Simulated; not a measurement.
# GaSb monolayer: modes against biaxial strain in the plane of the sheet

Aim: how do the optical modes of GaSb monolayer shift and split under this strain?

Calculated with an electronic-structure code; DFT LDA, scalar-relativistic, plane waves, PAW; PAW set soft_1.

**1. Set-up**

The cell holds 2 atoms: 1 Ga and 1 Sb. Cell: a = 4.400 Å, b = 4.400 Å, c = 25.200 Å, α = 90.0°, β = 90.0°, γ = 120.0°. Vacuum lies along c. The height across the vacuum is the one that the program set for its solve, not the one typed.

Coordinates:

```cif
data_structure
_symmetry_space_group_name_H-M 'P 1'
_symmetry_Int_Tables_number 1
_cell_length_a 4.4000
_cell_length_b 4.4000
_cell_length_c 25.2000
_cell_angle_alpha 90.000
_cell_angle_beta 90.000
_cell_angle_gamma 120.000
_cell_volume 422.51
loop_
_atom_site_label
_atom_site_type_symbol
_atom_site_fract_x
_atom_site_fract_y
_atom_site_fract_z
_atom_site_occupancy
Ga1 Ga 0.33333 0.66667 0.41071 1
Sb2 Sb 0.66667 0.33333 0.38294 1
```

**2. Relaxation**

Harmonic phonons are second derivatives at a point where the forces vanish, and they are wanted at zero stress, so atoms and cell are relaxed first. The program lengthens the typed cell of 20.0 Å along the normal to 25.2 Å, as its cut-off of the electrostatics needs, and moves no atom.

input.yaml reads:

```yaml
crystal:
  lattice:
    - [4.4, 0.0, 0.0]
    - [-2.2, 3.81051, 0.0]
    - [0.0, 0.0, 20.0]
  atoms:
    - { symbol: Ga, position: [0.333333, 0.666667, 0.5175] }
    - { symbol: Sb, position: [0.666667, 0.333333, 0.4825] }
  periodic: [true, true, false]
kpoints:
  mp_grid: { grid: [9, 9, 1] }
hamiltonian:
  xc: lda
  pseudopotentials: { kind: paw, paw: { folder: soft_1 }, xc_functional: pbe }
scf:
  occupations: { method: gaussian, width: 0.02 }
output:
  forces: true
  stress: true
  eigenvalues: true
relax:
  adjacent_minimum: "off"
  f_tol: 0.005
  max_steps: 80
  cell: { stress_2d_tol: 0.02 }
```

The run is started by

```
$ dft run input.yaml --threads 4 --pin off --max-ram 16384MiB --backend cpu --events-out ev --progress --plain --runs-dir out
```

Numbers of over 12 decimals in the logs are rounded to 6 here.

Output:

```text
Warning: crystal.periodic: the lattice vector that does not repeat stood 0.000° off the slab's normal, 20.000 Å along it as the deck builds it. The run solves the slab on a vector along the normal, 25.200 Å long, with every atom where it was (on the deck's vector they left 19.30 Å outside them, and the widest stretch free of ions among them is 0.70 Å). A fractional position that the run reports is one of the run's ce [...]
Warning: the atoms were moved onto the symmetric positions of the space group found under crystal.symmetry.tolerance 1.0e-5 (fractional; no operation is sought that the atoms, as they stand in a round, miss by more than twice it, and no atom is moved by as much as it), and the run uses the moved positions. Before a round's move an operation carried an atom to 4.40e-6 Å from where it should land, the largest such dist [...]
crystal.periodic: the lattice vector that does not repeat stood 0.000° off the slab's normal, 20.000 Å along it as the deck builds it. The run solves the slab on a vector along the normal, 25.200 Å long, with every atom where it was (on the deck's vector they left 19.30 Å outside them, and the widest stretch free of ions among them is 0.70 Å). A fractional position that the run reports is one of the run's cell, which [...]
Engine: dft, aarch64-unknown-linux-gnu
Pseudopotentials: kind: paw
Pseudopotential: Ga, paw, valence charge 13, recommended cutoff 420 eV (normal), soft_1/Ga.paw
Pseudopotential: Sb, paw, valence charge 15, recommended cutoff 420 eV (normal), soft_1/Sb.paw
Functional definition: SPW92
  exchange = slater_x
  correlation = pw_c
Crystal: 2 atoms, lattice volume = 422.509 Å³
Basis set: ecut = 420 eV, 8347 PW (Γ)
Bands: 18, of which v1, the nominal top of the filled ones, is band 14 counted from 1 (13 counted from 0)
Symmetry: 6 space group operations
Space group: P3m1 (ITA 156), of the structure as read, at distance tolerance 7.5e-5 Å
k-points: 12 of 81 (time reversal used)
Non-local potential: Ga, projectors of the file, l = 0: 2, l = 1: 2, l = 2: 3, l = 3: 1
Non-local potential: Sb, projectors of the file, l = 0: 2, l = 1: 2, l = 2: 2, l = 3: 1
PAW form: soft (Blöchl's): semilocal exchange-correlation on the pseudo side does not see the compensation charge
PAW frozen core: Ga, regenerated for the run's functional, and the local potential with it (the file was generated under x = pbe(κ = 0.804, μ = 0.219515), c = pbe(β = 0.066725))
PAW frozen core: Sb, regenerated for the run's functional, and the local potential with it (the file was generated under x = pbe(κ = 0.804, μ = 0.219515), c = pbe(β = 0.066725))
PAW one-centre angular grid: Ga, 590 points (default); XC on 64 Gauss nodes
PAW one-centre angular grid: Sb, 590 points (default); XC on 64 Gauss nodes
Initial density: superposition of atomic densities (neutral atoms: chi_scale 0, normalization atom)
Initial wavefunctions: pseudopotential atomic-orbital guess
Functional: x = slater, c = lda
iter 1 solved again at ethr=2.13e-3 eV; its pass at ethr=3.10e-3 eV (dr2=5.95e-1 eV) is discarded
SCF iter   1: F=—  HF=-10042.196468 eV  |F-HF|=—  |Δ(HF+E_count)|=         —  Δρ=9.69e-3  dr2=5.94e-1  ethr=2.13e-3  ⟨swp⟩=1.5  Hψ=1843  notcnv=0
preconditioner: auto → Resta (q_TF=auto, 1.736 Å⁻¹)  ε∞=1.3  [insulator: Δε(μ)=0.608 eV  Ē_g=13.612 eV  σ=0.020 eV  W_gap=1.00  n_scr=42 (ndim 8)  ℏωp=7.7 eV  f_vac=0.784  D(μ)=0.00/eV (n_scr^D=0)  ε∞_Penn≈1.3  vacuum switching on, ρ_ref=1.3e-2 e/Å³]
SCF iter   2: F=—  HF=-10042.060437 eV  |F-HF|=—  |Δ(HF+E_count)|=   1.36e-1  Δρ=4.95e-3  dr2=2.15e-1  ethr=2.12e-3  ⟨swp⟩=5.7  Hψ=498  notcnv=0  defer=1
SCF iter   3: F=—  HF=-10042.048531 eV  |F-HF|=—  |Δ(HF+E_count)|=   1.19e-2  Δρ=3.01e-3  dr2=1.78e-1  ethr=7.68e-4  ⟨swp⟩=5.3  Hψ=627  notcnv=0
SCF iter   4: F=—  HF=-10042.016684 eV  |F-HF|=—  |Δ(HF+E_count)|=   3.18e-2  Δρ=6.97e-4  dr2=1.33e-3  ethr=6.36e-4  ⟨swp⟩=3.9  Hψ=407  notcnv=0
SCF iter   5: F=—  HF=-10042.016462 eV  |F-HF|=—  |Δ(HF+E_count)|=   2.23e-4  Δρ=3.87e-4  dr2=2.63e-4  ethr=4.74e-6  ⟨swp⟩=4.2  Hψ=624  notcnv=0
SCF iter   6: F=—  HF=-10042.016433 eV  |F-HF|=—  |Δ(HF+E_count)|=   2.83e-5  Δρ=5.69e-5  dr2=8.29e-6  ethr=9.38e-7  ⟨swp⟩=2.2  Hψ=338  notcnv=0
SCF iter   7: F=—  HF=-10042.016461 eV  |F-HF|=—  |Δ(HF+E_count)|=   2.75e-5  Δρ=1.22e-5  dr2=6.00e-7  ethr=2.96e-8  ⟨swp⟩=3.0  Hψ=434  notcnv=0
SCF iter   8: F=-10042.016461 eV  HF=-10042.016461 eV  |F-HF|=9.91e-9  |Δ(HF+E_count)|=   1.51e-7  Δρ=3.14e-6  dr2=2.70e-8  ethr=3.57e-10  ⟨swp⟩=11.2  Hψ=1366  notcnv=0
SCF 1 converged in 8 iterations: F = -10042.016461 eV  dr2 = 2.70e-8
  greatest PAW one-centre occupation: 0.996 electrons in one spin orbital (limit 2), on the Sb atom at site 1 (counted from 0), in its partial waves of l = 2
relax step   1: F+E_penalty+E_count = -10042.01646086 eV  Δ(F+E_penalty+E_count) = +0.000e0 eV  max|allowed force component| = 2.850e-1 eV/Å  Δτ_max = 0.0000 Å  P = -1.779 N/m  Ω = 422.509 Å³  fix = [c, alpha, beta]  reactions: c +0.000 N/m  (8 SCF iters, dr2 threshold 1.00e-7 eV, accepted)
Crystal: 2 atoms, lattice volume = 407.250 Å³
Basis set: ecut = 420 eV, 7963 PW (Γ)
Initial density: handed on by an earlier stage of this run
Initial wavefunctions: those handed on with the density
iter 1 solved again at ethr=1.97e-5 eV; its pass at ethr=3.10e-3 eV (dr2=5.51e-3 eV) is discarded
SCF iter   1: F=—  HF=-10042.073090 eV  |F-HF|=—  |Δ(HF+E_count)|=         —  Δρ=1.59e-3  dr2=5.28e-3  ethr=1.97e-5  ⟨swp⟩=4.0  Hψ=1863  notcnv=0
preconditioner: auto → Resta (q_TF=auto, 1.746 Å⁻¹)  ε∞=1.3  [insulator: Δε(μ)=0.618 eV  Ē_g=13.978 eV  σ=0.020 eV  W_gap=1.00  n_scr=32 (ndim 8)  ℏωp=7.8 eV  f_vac=0.800  D(μ)=0.00/eV (n_scr^D=0)  ε∞_Penn≈1.3  vacuum switching on, ρ_ref=1.4e-2 e/Å³]
SCF iter   2: F=—  HF=-10042.072220 eV  |F-HF|=—  |Δ(HF+E_count)|=   8.69e-4  Δρ=7.42e-4  dr2=1.36e-3  ethr=1.89e-5  ⟨swp⟩=3.8  Hψ=378  notcnv=0  defer=1
SCF iter   3: F=—  HF=-10042.072342 eV  |F-HF|=—  |Δ(HF+E_count)|=   1.21e-4  Δρ=3.05e-4  dr2=1.44e-3  ethr=4.87e-6  ⟨swp⟩=4.3  Hψ=532  notcnv=0
SCF iter   4: F=—  HF=-10042.072105 eV  |F-HF|=—  |Δ(HF+E_count)|=   2.36e-4  Δρ=7.18e-5  dr2=4.56e-5  ethr=4.87e-6  ⟨swp⟩=3.9  Hψ=403  notcnv=0
SCF iter   5: F=—  HF=-10042.072131 eV  |F-HF|=—  |Δ(HF+E_count)|=   2.58e-5  Δρ=3.21e-5  dr2=1.94e-6  ethr=1.63e-7  ⟨swp⟩=2.9  Hψ=399  notcnv=0
SCF iter   6: F=—  HF=-10042.072132 eV  |F-HF|=—  |Δ(HF+E_count)|=   6.29e-7  Δρ=7.25e-6  dr2=1.19e-7  ethr=7.14e-10  ⟨swp⟩=8.5  Hψ=1456  notcnv=0
SCF iter   7: F=-10042.072132 eV  HF=-10042.072132 eV  |F-HF|=3.20e-9  |Δ(HF+E_count)|=   2.24e-8  Δρ=2.66e-6  dr2=1.24e-8  ethr=4.26e-10  ⟨swp⟩=5.0  Hψ=835  notcnv=0
SCF 2 converged in 7 iterations: F = -10042.072132 eV  dr2 = 1.24e-8
relax step   2: F+E_penalty+E_count = -10042.07213165 eV  Δ(F+E_penalty+E_count) = -5.567e-2 eV  max|allowed force component| = 1.088e-1 eV/Å  Δτ_max = 0.0608 Å  P = -0.558 N/m  Ω = 407.250 Å³  energy of the carried Pulay correction = +2.266e-4 eV  fix = [c, alpha, beta]  reactions: c +0.000 N/m  (7 SCF iters, dr2 threshold 2.00e-7 eV, accepted)
Crystal: 2 atoms, lattice volume = 398.939 Å³
Basis set: ecut = 420 eV, 7759 PW (Γ)
iter 1 solved again at ethr=8.32e-6 eV; its pass at ethr=3.10e-3 eV (dr2=2.33e-3 eV) is discarded
SCF iter   1: F=—  HF=-10042.083181 eV  |F-HF|=—  |Δ(HF+E_count)|=         —  Δρ=6.85e-4  dr2=2.38e-3  ethr=8.32e-6  ⟨swp⟩=3.8  Hψ=1786  notcnv=0
preconditioner: auto → Resta (q_TF=auto, 1.752 Å⁻¹)  ε∞=1.3  [insulator: Δε(μ)=0.893 eV  Ē_g=14.051 eV  σ=0.020 eV  W_gap=1.00  n_scr=32 (ndim 8)  ℏωp=7.9 eV  f_vac=0.798  D(μ)=0.00/eV (n_scr^D=0)  ε∞_Penn≈1.3  vacuum switching on, ρ_ref=1.4e-2 e/Å³]
SCF iter   2: F=—  HF=-10042.082275 eV  |F-HF|=—  |Δ(HF+E_count)|=   9.06e-4  Δρ=3.08e-4  dr2=3.05e-4  ethr=8.32e-6  ⟨swp⟩=2.1  Hψ=310  notcnv=0
SCF iter   3: F=—  HF=-10042.082188 eV  |F-HF|=—  |Δ(HF+E_count)|=   8.72e-5  Δρ=8.29e-5  dr2=9.67e-5  ethr=1.09e-6  ⟨swp⟩=3.2  Hψ=423  notcnv=0
SCF iter   4: F=—  HF=-10042.082203 eV  |F-HF|=—  |Δ(HF+E_count)|=   1.51e-5  Δρ=3.96e-5  dr2=1.55e-5  ethr=3.45e-7  ⟨swp⟩=3.0  Hψ=347  notcnv=0
SCF iter   5: F=—  HF=-10042.082201 eV  |F-HF|=—  |Δ(HF+E_count)|=   1.90e-6  Δρ=1.23e-5  dr2=5.94e-7  ethr=5.52e-8  ⟨swp⟩=3.2  Hψ=375  notcnv=0
SCF iter   6: F=-10042.082201 eV  HF=-10042.082201 eV  |F-HF|=4.89e-9  |Δ(HF+E_count)|=   5.24e-8  Δρ=4.36e-6  dr2=7.25e-8  ethr=7.14e-10  ⟨swp⟩=10.6  Hψ=1322  notcnv=0
SCF 3 converged in 6 iterations: F = -10042.082201 eV  dr2 = 7.25e-8
relax step   3: F+E_penalty+E_count = -10042.08220136 eV  Δ(F+E_penalty+E_count) = -1.007e-2 eV  max|allowed force component| = 5.985e-2 eV/Å  Δτ_max = 0.0232 Å  P = -0.021 N/m  Ω = 398.939 Å³  energy of the carried Pulay correction = +3.536e-4 eV  fix = [c, alpha, beta]  reactions: c -0.000 N/m  (6 SCF iters, dr2 threshold 2.00e-7 eV, accepted)
[...]
relax step   4: F+E_penalty+E_count = -10042.08308632 eV  Δ(F+E_penalty+E_count) = -8.850e-4 eV  max|allowed force component| = 5.408e-3 eV/Å  Δτ_max = 0.0149 Å  P = -0.005 N/m  Ω = 397.639 Å³  energy of the carried Pulay correction = +3.736e-4 eV  fix = [c, alpha, beta]  reactions: c -0.000 N/m  (5 SCF iters, dr2 threshold 2.00e-7 eV, accepted)
[...]
relax step   5: F+E_penalty+E_count = -10042.08308920 eV  Δ(F+E_penalty+E_count) = -2.883e-6 eV  max|allowed force component| = 2.594e-3 eV/Å  Δτ_max = 0.0016 Å  P = -0.000 N/m  Ω = 397.708 Å³  energy of the carried Pulay correction = +3.726e-4 eV  fix = [c, alpha, beta]  reactions: c -0.000 N/m  (6 SCF iters, dr2 threshold 1.83e-9 eV, accepted)
Initial wavefunctions: pseudopotential atomic-orbital guess (no wavefunctions were taken with the density)
iter 1 solved again at ethr=5.86e-7 eV; its pass at ethr=3.10e-3 eV (dr2=1.64e-4 eV) is discarded
SCF iter   1: F=—  HF=-10042.082786 eV  |F-HF|=—  |Δ(HF+E_count)|=         —  Δρ=2.21e-5  dr2=6.87e-7  ethr=5.86e-7  ⟨swp⟩=5.3  Hψ=2420  notcnv=0
preconditioner: auto → Resta (q_TF=auto, 1.753 Å⁻¹)  ε∞=1.3  [insulator: Δε(μ)=1.016 eV  Ē_g=13.998 eV  σ=0.020 eV  W_gap=1.00  n_scr=32 (ndim 8)  ℏωp=7.9 eV  f_vac=0.798  D(μ)=0.00/eV (n_scr^D=0)  ε∞_Penn≈1.3  vacuum switching on, ρ_ref=1.4e-2 e/Å³]
SCF iter   2: F=—  HF=-10042.082737 eV  |F-HF|=—  |Δ(HF+E_count)|=   4.89e-5  Δρ=1.48e-5  dr2=3.99e-7  ethr=2.45e-9  ⟨swp⟩=3.6  Hψ=521  notcnv=0
SCF iter   3: F=—  HF=-10042.082737 eV  |F-HF|=—  |Δ(HF+E_count)|=   2.33e-8  Δρ=3.99e-6  dr2=3.02e-7  ethr=1.42e-9  ⟨swp⟩=3.0  Hψ=461  notcnv=0
SCF iter   4: F=—  HF=-10042.082737 eV  |F-HF|=—  |Δ(HF+E_count)|=   6.10e-8  Δρ=1.57e-6  dr2=6.53e-8  ethr=1.08e-9  ⟨swp⟩=3.2  Hψ=386  notcnv=0
SCF iter   5: F=—  HF=-10042.082737 eV  |F-HF|=—  |Δ(HF+E_count)|=   1.31e-8  Δρ=4.28e-7  dr2=3.48e-10  ethr=2.33e-10  ⟨swp⟩=3.2  Hψ=333  notcnv=0
SCF iter   6: F=—  HF=-10042.082737 eV  |F-HF|=—  |Δ(HF+E_count)|=  1.64e-10  Δρ=1.47e-7  dr2=3.98e-11  ethr=1.24e-12  ⟨swp⟩=3.2  Hψ=431  notcnv=0
SCF iter   7: F=-10042.082737 eV  HF=-10042.082737 eV  |F-HF|=1.46e-11  |Δ(HF+E_count)|=  2.18e-11  Δρ=3.70e-8  dr2=2.30e-12  ethr=1.00e-12  ⟨swp⟩=9.5  Hψ=1500  notcnv=0
SCF 6 converged in 7 iterations: F = -10042.082737 eV  dr2 = 2.30e-12
relax step   6: F+E_penalty+E_count = -10042.08273675 eV  Δ(F+E_penalty+E_count) = +3.525e-4 eV  max|allowed force component| = 2.568e-3 eV/Å  Δτ_max = 0.0000 Å  P = -0.001 N/m  Ω = 397.708 Å³  fix = [c, alpha, beta]  reactions: c -0.000 N/m  stress off target by 1.30e-3 N/m on what of the cell is left free  SCF on the basis re-selected at this cell (its energy is not comparable with the rows above)  (7 SCF iters)
basis re-selected at this cell: Δ(F+E_penalty+E_count) = +3.525e-4 eV, ΔP = -0.001 N/m vs the last step (what re-selecting the basis moved, of the pressure what is left beyond the Pulay correction that the steps carried, after the strain that the cell walked since its last selection, with what the two solves' SCF thresholds leave and, on support functions, any second-order correction that the steps lacked; it is no m [...]
SCF converged after 7 iterations
Free energy (F): -10042.082737 eV
Harris-Foulkes:  -10042.082737 eV  (|F-HF|=1.46e-11)
Internal energy: -10042.082737 eV  (E = F + TS)
E sigma→0 (E₀):  -10042.082737 eV
Fermi energy:    -4.655932 eV
--- Per-component energies (eV) ---
  E_band       = -603.350737
  E_kinetic    = 276.106212
  E_local      = -28381.323422  (includes V_loc(G=0)·N_el)
  E_nonlocal   = 301.200434
  E_hartree    = 14056.384428
  E_xc         = -160.488480
  E_vxc        = -146.147747  (∫ρ·V_xc dr)
  E_paw        = -6308.698762  (= ΣΔE_a)
  E_vpaw       = -765.954962  (= ΣTr[D̂ρ^β])
  E_aug_tail   = -0.000082  (compensation charges beyond the density's cutoff)
  E_ewald      = 10172.449643
  E_core_change = 2.287292  (= ΣΔE_core)
  E_smearing   = -0.000000  (= −TS)
  E_closure    = -0.000000  (closes the sum)
  Σ components = -10042.082737   (vs F -10042.082737, Δ=0.00e0)
--- Forces (eV/Å), atoms counted from 1 ---
  atom   1  Ga    -0.00000000     0.00000000     0.00252642
  atom   2  Sb     0.00000000     0.00000000    -0.00260874
  max |Σ_I F_I| component: 8.23e-5 eV/Å
--- 2D stress c σ (N/m, compression-positive) ---
       -0.001304      -0.000000      -0.000000
       -0.000000      -0.001304      -0.000000
       -0.000000      -0.000000      -0.000000
  P = ½ c Tr σ = -0.0013 N/m
--- Band table (eV; the first three rows and the last of 12) ---
  k-point 0: bands = [... 10 lower, -15.4295, -7.6988, -5.1640, -5.1640, -4.1481, -2.1134, -0.8444, -0.8444]
  k-point 1: bands = [... 10 lower, -15.3127, -7.7939, -6.2654, -5.4093, -3.1082, -2.0415 (-2.0415°), -0.9429, -0.3849]
  k-point 2: bands = [... 10 lower, -14.9723, -8.6977, -6.6810, -5.9020, -2.8811, -2.0286, -0.3621, 0.2606]
  k-point 11: bands = [... 10 lower, -13.5192, -11.2677, -8.2097, -5.1724, -3.8655, -0.4203, 0.9778, 1.4927]
  ° read free of the cell's end (the report's vacuum.weakly_bound_levels)
--- Relaxed structure (5 steps of the walk, 5 accepted, 1 SCFs on fresh bases) ---
  F+E_penalty+E_count = -10042.08273675 eV   max|allowed force component| = 2.568e-3 eV/Å   (the final SCF, on the basis selected at the relaxed cell)
  cell:  # Å, volume = 397.7083 Å³
    - [4.268907, 0, 0]
    - [-2.134454, 3.696982, 0]
    - [0, 0, 25.2]
  atoms:
    - { symbol: Ga, position: [0.333333, 0.666667, 0.409750] }
    - { symbol: Sb, position: [0.666667, 0.333333, 0.383901] }
```

Elapsed: 19 s, on 4 threads of Arm Neoverse V1, shared host; peak memory 0.63 GiB; 71 s of CPU time.

The steps of the relaxation:

```tsv
step	energy less that of the first step (eV)	largest force component (eV/Å)	volume (Å³)
1	0.0000	0.2850	422.51
2	-0.0557	0.1088	407.25
3	-0.0657	0.0598	398.94
4	-0.0666	0.0054	397.64
5	-0.0666	0.0026	397.71
6*	-0.0663	0.0026	397.71
```

Relaxation steps marked * repeat the geometry before them on a plane-wave basis chosen anew for their cell, so energy and pressure can jump there.

Forces are held to the 6 operations that the run works with; a distortion that breaks them can't arise in this run.

```tsv
cell as run	before	after	change
a (Å)	4.400	4.269	-3.0 %
b (Å)	4.400	4.269	-3.0 %
```

The atoms that moved most (Å, along periodic axes as changes of fractional coordinates times the final cell, across vacuum about the mean position):

```tsv
atom	dx	dy	dz	length
Ga1	0.000	0.000	-0.024	0.024
Sb2	0.000	0.000	0.024	0.024
```

The relaxed structure:

```xyz
2
Lattice="4.2689 0.0000 0.0000 -2.1345 3.6970 0.0000 0.0000 0.0000 25.2000" Properties=species:S:1:pos:R:3
Ga    0.0000    2.4647   10.3257
Sb    2.1345    1.2323    9.6743
```

This step gave:

```
gap on the k-mesh : 1.016 eV
area per atom     : 7.891 Å²
```

The relaxation ends with a largest force component of 0.0026 eV/Å.

(Part 1 of 3 ends here.)

[Logs are printed without paths, hosts, clocks, repeated set-up lines and the standing remarks that a program may print on its own settings, such as how far it seeks lower states.]

[Hosts, paths, dates, database ids (printed as entryN), source tags and the programs' standing remarks are cut or masked in the printed files.]
